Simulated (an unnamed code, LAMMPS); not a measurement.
# Molecular dynamics of glassy 64SiO2-25B2O3-6MgO-6Na2O (mol %) (124 atoms), part 2 of 2

Wanted: a short trajectory of glassy 64SiO2-25B2O3-6MgO-6Na2O (mol %) (124 atoms) with its pair distributions.

unnamed code; Kohn-Sham DFT, LDA, PAW (set soft_2), plane waves.

The cell: 23 Si, 18 B, 2 Mg, 4 Na and 77 O. The quench rate of 50 K/ps is many orders above laboratory rates. The starting topology of bonds comes from the classical model. The Brillouin zone is sampled at Γ only, in a cell whose shortest periodic width is 12 Å.

So far, density (g/cm³): step 5 (distances and neighbours late in the run) 2.35.

### Step 6. Single point at the last frame

The last frame is solved once more, with the analyses that the dynamics left out.

input.yaml reads:

```yaml
crystal:
  lattice:
    - [11.6129, 0.0, 0.0]
    - [0.0, 11.6129, 0.0]
    - [0.0, 0.0, 11.6129]
  atoms:
    - { symbol: Si, position: [0.6751, 0.38602, 0.45823] }
    - { symbol: Si, position: [0.08469, 0.84216, 0.86764] }
    - { symbol: Si, position: [0.88561, 0.42888, 0.21228] }
    - { symbol: Si, position: [0.01607, 0.68909, 0.04455] }
    - { symbol: Si, position: [0.43937, 0.72536, 0.45796] }
    - { symbol: Si, position: [0.67824, 0.82913, 0.88167] }
    - { symbol: Si, position: [0.50399, 0.70027, 0.77136] }
    - { symbol: Si, position: [0.0902, 0.50508, 0.58064] }
    - { symbol: Si, position: [0.32924, 0.41847, 0.87902] }
    - { symbol: Si, position: [0.03172, 0.09188, 0.5433] }
    - { symbol: Si, position: [0.4285, 0.36712, 0.13305] }
    - { symbol: Si, position: [0.18342, 0.78148, 0.35238] }
    - { symbol: Si, position: [0.08207, 0.3457, 0.7994] }
    - { symbol: Si, position: [0.40089, 0.07379, 0.77123] }
    - { symbol: Si, position: [0.82759, 0.6703, 0.23364] }
    - { symbol: Si, position: [0.82073, 0.21464, 0.61375] }
    - { symbol: Si, position: [0.24684, 0.9787, 0.18522] }
    - { symbol: Si, position: [0.2439, 0.63933, 0.77322] }
    - { symbol: Si, position: [0.48552, 0.02527, 0.31159] }
    - { symbol: Si, position: [0.10928, 0.519, 0.32286] }
    - { symbol: Si, position: [0.85108, 0.60364, 0.48316] }
    - { symbol: Si, position: [0.57675, 0.78879, 0.23111] }
    - { symbol: Si, position: [0.51868, 0.93666, 0.5641] }
    - { symbol: B, position: [0.75137, 0.97498, 0.62562] }
    - { symbol: B, position: [0.9236, 0.35429, 0.96767] }
    - { symbol: B, position: [0.87733, 0.95717, 0.8605] }
    - { symbol: B, position: [0.8811, 0.99349, 0.21083] }
    - { symbol: B, position: [0.518, 0.29612, 0.80139] }
    - { symbol: B, position: [0.74903, 0.32336, 0.82743] }
    - { symbol: B, position: [0.50158, 0.77419, 0.99983] }
    - { symbol: B, position: [0.34467, 0.93626, 0.97734] }
    - { symbol: B, position: [0.52892, 0.54622, 0.58462] }
    [... 86 atom lines left out ...]
    - { symbol: O, position: [0.27689, 0.54884, 0.87315] }
    - { symbol: O, position: [0.95124, 0.92681, 0.28673] }
    - { symbol: O, position: [0.45006, 0.49677, 0.16161] }
    - { symbol: O, position: [0.51122, 0.7311, 0.12042] }
    - { symbol: O, position: [0.06052, 0.39524, 0.67023] }
    - { symbol: O, position: [0.1615, 0.26347, 0.31343] }
kpoints:
  mp_grid: { grid: [1, 1, 1] }
hamiltonian:
  xc: lda
scf:
  occupations: { method: fixed }
output:
  forces: true
  stress: true
  populations: true
  dos:
    method: { smearing: { sigma: 0.1 } }
    de: 0.1
    projected: { site_lists: { B: [B], Mg: [Mg], Na: [Na], O: [O], Si: [Si] } }
  eigenvalues: true
  write_density: true
  write_potential: true
  volumetric_format: npy
  elf: true
```

The run is started by

```bash
$ dft run input.yaml --threads 4 --pin off --max-ram 8192MiB --backend cpu --events-out ev --progress --plain --runs-dir out
```

Wall time 39 s (4 threads of Arm Neoverse V2, shared host); peak memory 2.2 GiB.

Read from the output:

| Quantity | Value |
| --- | --- |
| free energy | -69241.2850 eV |
| free energy per atom | -558.3975 eV/atom |
| SCF cycles | 11 |
| pressure | -3.595 GPa |
| r.m.s. force component | 0.8886 eV/Å |
| longest force | 4.674 eV/Å |
| Fermi energy | 2.795 eV |
| gap (highest filled to lowest empty level) | 3.86 eV |
| spilling of the projection | 0.01126 |

Neighbours are counted within 2.08 Å (O-Si), 1.83 Å (O-B), 2.73 Å (O-Na), 2.58 Å (O-Mg), the cutoffs taken from the dynamics.

Length of the force by element and coordination:

```
element  coordination  atoms  mean length of the force (eV/Å)  spread  least   most
      B           all     18                             1.70    0.87  0.686   4.67
      B             3     14                             1.67   0.914  0.908   4.67
      B             4      4                             1.80   0.685  0.686   2.54
     Mg           all      2                            0.475  0.0262  0.449  0.502
     Mg             4      1                            0.449       0  0.449  0.449
     Mg             5      1                            0.502       0  0.502  0.502
     Na           all      4                            0.657   0.332  0.318   1.18
     Na             3      1                             1.18       0   1.18   1.18
     Na             4      3                            0.485   0.167  0.318  0.714
      O           all     77                             1.12   0.649  0.192   3.69
      O             2     60                             1.13   0.672  0.192   3.69
      O             3     14                             1.16   0.593  0.276   2.34
      O             4      3                            0.947   0.343  0.546   1.38
     Si           all     23                             1.87   0.816  0.853   4.45
```

Löwdin charges by element and coordination (they lack the spilled electrons, 0.060 e an atom on average):

```
element  coordination  atoms  mean charge (e)  spread   least    most
      B           all     18            0.596  0.0438   0.490   0.645
      B             3     14            0.611  0.0323   0.518   0.645
      B             4      4            0.541  0.0336   0.490   0.579
     Mg           all      2             1.65  0.0053    1.65    1.66
     Mg             4      1             1.66       0    1.66    1.66
     Mg             5      1             1.65       0    1.65    1.65
     Na           all      4            0.815  0.0139   0.794   0.832
     Na             3      1            0.821       0   0.821   0.821
     Na             4      3            0.814  0.0156   0.794   0.832
      O           all     77           -0.642   0.141  -0.990  -0.311
      O             2     60           -0.629   0.133  -0.775  -0.311
      O             3     14           -0.665   0.155  -0.980  -0.412
      O             4      3           -0.790   0.143  -0.990  -0.660
     Si           all     23             1.72  0.0316    1.61    1.77
```

States in the cell by windows of 1 eV, zero at the Fermi level; the larger projections on atomic orbitals stand beside the total:

```
from (eV)  to (eV)  total   O p  Si p  B p
      -10       -9   19.4  13.3   0.7  0.7
       -9       -8   24.2  16.9   1.4  1.6
       -8       -7   41.0  29.6   4.4  4.1
       -7       -6   41.8  31.0   5.3  3.8
       -6       -5   29.0  21.6   2.1  3.6
       -5       -4   48.9  40.0   2.6  2.9
       -4       -3   71.2  63.4   2.5  1.6
       -3       -2   85.5  79.5   1.7  1.2
       -2       -1   70.1  67.1   0.7  0.5
       -1        0   17.4  16.5   0.2  0.2
        0        1    2.0   2.0   0.0  0.0
        1        3    0.0   0.0   0.0  0.0
        3        4    1.9   0.1   0.1  0.1
        4        5    2.2   0.2   0.2  0.4
```

With fixed occupations the program's Fermi level is the highest filled level; weight inside the gap is the broadening of levels at its edges.

Between -26 and -10 eV lie 189 more states.

The levels nearest the highest filled one (over half full), pooled over k-points and spins:

```
level less the highest filled one (eV)  occupation
                                -0.774           2
                                -0.625           2
                                -0.536           2
                                -0.227           2
                               -0.0725           2
                                     0           2
                                  3.86           0
                                  4.66           0
                                  5.13           0
                                  5.16           0
                                  5.33           0
                                  5.36           0
```

ELF in the ab plane at fractional z = 0.323, with atoms of Si and B and Na and O within 0.2 Å of it. It is the smooth field of the valence electrons, not physical close to the nuclei.

Values, 13 rows by 16 columns, each cell a mean:
```
0.57 0.07 0.03 0.07 0.11 0.31 0.25 0.14 0.35 0.47 0.21 0.01 0.02 0.19 0.66 0.77
0.27 0.18 0.18 0.44 0.21 0.03 0.02 0.05 0.19 0.32 0.15 0.02 0.01 0.13 0.61 0.69
0.05 0.22 0.17 0.30 0.21 0.10 0.06 0.43 0.61 0.42 0.13 0.25 0.09 0.07 0.11 0.08
0.08 0.53 0.68 0.39 0.18 0.16 0.14 0.70 0.76 0.62 0.13 0.31 0.17 0.60 0.70 0.33
0.16 0.75 0.62 0.65 0.10 0.03 0.05 0.32 0.52 0.27 0.03 0.07 0.22 0.73 0.78 0.41
0.38 0.38 0.51 0.28 0.04 0.03 0.03 0.01 0.02 0.01 0.00 0.02 0.05 0.15 0.22 0.36
0.79 0.26 0.27 0.38 0.10 0.44 0.48 0.08 0.01 0.06 0.05 0.03 0.04 0.04 0.38 0.82
0.43 0.14 0.23 0.27 0.07 0.34 0.41 0.07 0.19 0.65 0.65 0.21 0.05 0.18 0.20 0.45
0.03 0.31 0.51 0.36 0.07 0.24 0.12 0.02 0.34 0.76 0.70 0.42 0.33 0.80 0.63 0.12
0.11 0.69 0.66 0.73 0.16 0.18 0.09 0.14 0.27 0.48 0.48 0.13 0.20 0.60 0.44 0.08
0.04 0.36 0.51 0.55 0.15 0.01 0.10 0.70 0.66 0.67 0.15 0.29 0.27 0.16 0.18 0.11
0.03 0.17 0.22 0.23 0.07 0.23 0.18 0.53 0.72 0.67 0.10 0.18 0.11 0.11 0.29 0.15
0.11 0.05 0.13 0.08 0.20 0.65 0.55 0.13 0.22 0.24 0.04 0.01 0.01 0.06 0.14 0.20
```
Columns run along a (11.6 Å), rows up along b (11.6 Å). Atoms in or near the plane, at fractional coordinates: Si at (0.49, 0.03), Si at (0.11, 0.52), B at (0.16, 0.15), Na at (0.37, 0.46), O at (0.14, 0.66), O at (0.53, 0.16), O at (0.62, 0.34), O at (0.16, 0.26).

Electrostatic potential energy in the ab plane at fractional z = 0.323, with atoms of Si and B and Na and O within 0.2 Å of it. With pseudopotentials it is smooth inside the atoms' cores, unlike the true potential.

Values in eV, 13 rows by 16 columns, each cell a mean:
```
  1   7   7   6   7   8   4 -13  -9   5   9   9   9   8   0 -20
  4   6   1   0   6   8   8   7   6   6   7   9  10   9   5  -7
  8   1 -31 -35  -1   8   8   5  -6  -1   5   8   9   8   9   9
  9   0 -24 -16   3   7   7  -2 -30  -2   7   8   5  -1  -3   9
  8 -13 -37   0   7   7   7   8   7   8   9   8   3  -9 -17   7
 -1 -27 -24   3   6   5   5   7   9   9   9   9   8   6   7   6
-16 -37 -31   1   4 -18 -23   4   8   9   9   9   9   7   5 -17
  5   1   3   7   5 -13 -18   4   8   5   2   8   8   6   5   5
  9   8   0   5   8   8   7   8   8 -20 -31   6   8  -2   5   9
  9   3 -36 -15   9  10  10   9   6  -4  -2   8   7   4   8   9
  8  -1 -31 -10   7   9  10   3 -29  -9   6   8   7   5   8   9
  8  -1 -26  -9   6   8   5  -9 -26  -1   9  10   9   8   9   9
  8   7   6   6   7   7  -4 -41 -36   1   9  10   9   8   8   8
```
Columns run along a (11.6 Å; values clipped at the 3rd and 97th percentile), rows up along b (11.6 Å). Atoms in or near the plane, at fractional coordinates: Si at (0.49, 0.03), Si at (0.11, 0.52), B at (0.16, 0.15), Na at (0.37, 0.46), O at (0.14, 0.66), O at (0.53, 0.16), O at (0.62, 0.34), O at (0.16, 0.26).

Mean Löwdin charges: B +0.60, Mg +1.65, Na +0.82, O -0.64, Si +1.72 e (they miss 1.1 % of the electrons, so they add up to more than the cell's charge).

The surroundings of O117, which has 3 bonded neighbours where the commonest count for O is 2, nearest first, numbered as they follow in the input and with coordinates relative to it.

```
atom      x      y      z  distance (Å)  bonds  Löwdin charge (e)     Fx     Fy  Fz (eV/Å)
O117   0.00   0.00   0.00          0.00      3              -0.92  -0.61  -0.30       0.68
 B38   0.58   0.31   1.26          1.42      4               0.49   1.82   1.51      -0.92
Mg42  -0.50   1.73  -0.63          1.91      5               1.65  -0.10   0.31       0.38
Mg43  -1.32  -1.35   0.25          1.91      4               1.66   0.07   0.44      -0.04
 O77   0.40   1.85   1.48          2.40      4              -0.72  -0.53   0.38       0.63
 O93   2.03   0.26   1.26          2.40      3              -0.67  -0.13  -1.23       0.57
O124   0.07  -0.32   2.42          2.45      2              -0.41  -0.39  -1.89       0.97
O103  -0.09  -2.45   1.46          2.85      3              -0.67   1.35  -1.75      -0.74
 O69  -2.34  -0.81  -1.40          2.85      3              -0.55  -0.18   1.23       0.52
 O78  -2.58   1.23  -0.25          2.87      3              -0.66   0.45   0.66       0.08
 O58   2.44   0.94  -1.19          2.87      2              -0.77   0.38  -0.01       0.89
 B39   0.02  -1.67   2.65          3.13      3               0.61  -1.15   1.70      -0.45
 B25  -2.69   0.74  -1.59          3.21      4               0.56  -1.73  -0.79      -0.07
 O90   0.69   0.63  -3.10          3.24      2              -0.77   0.49   0.41       0.11
O111  -1.66   1.43  -2.40          3.25      3              -0.66  -0.93  -0.54       1.29
Si11   3.17   0.89   0.33          3.31      4               1.61  -0.04  -1.01      -0.58
```

The column of bonds counts only the pairs O-Si within 2.08 Å, O-B within 1.83 Å, O-Na within 2.73 Å, O-Mg within 2.58 Å; other neighbours, such as metal atoms beside each other in a compound, aren't counted, and periodic images can show an atom twice.

### Step 7. What came out

| Quantity | Value |
| --- | --- |
| mean temperature, second half | 342.4 K |
| temperature swing, second half | 16.77 K |
| free energy per atom | -558.3975 eV/atom |
| pressure | -3.595 GPa |
| r.m.s. force component | 0.8886 eV/Å |
| gap (highest filled to lowest empty level) | 3.86 eV |
| wall time of the 3 DFT runs | 39 min |

**Reading.** Over the second half of 180 fs the temperature averages 342 K with swings of 17 K r.m.s. The count of bonds goes from 175 in the first frame to 174 in the last, by one set of cutoffs: 8 pairs passed out of them and 7 came within. The run spans 0.18 ps, too short for its means to be equilibrium values. Counting bonds as in the table, 78 % of B atoms have 3, 50 % of Mg atoms have 4 and as many 5, 75 % of Na atoms have 4 and 78 % of O atoms have 2 bonded neighbours. 95 % of the oxygens bridge two formers (Si and B) and 5 % are non-bridging. The highest filled and lowest empty levels differ by 3.86 eV (at Γ alone); a local or semilocal functional tends to put such gaps too low. In a disordered cell it changes from sample to sample, and tail or defect levels can set it.

**Limits.** The starting topology of bonds comes from the classical model; in DFT 8 of its 175 bonded pairs passed out of the cutoffs and 7 came within them. The pressure of -3.6 GPa is that of one thermal frame at a volume set beforehand, without the kinetic term.

[Logs are printed without paths, hosts, clocks, repeated set-up lines and the standing remarks that a program may print on its own settings, such as how far it seeks lower states.]

[Hosts, paths, dates, database ids (printed as entryN), source tags and the programs' standing remarks are cut or masked in the printed files.]
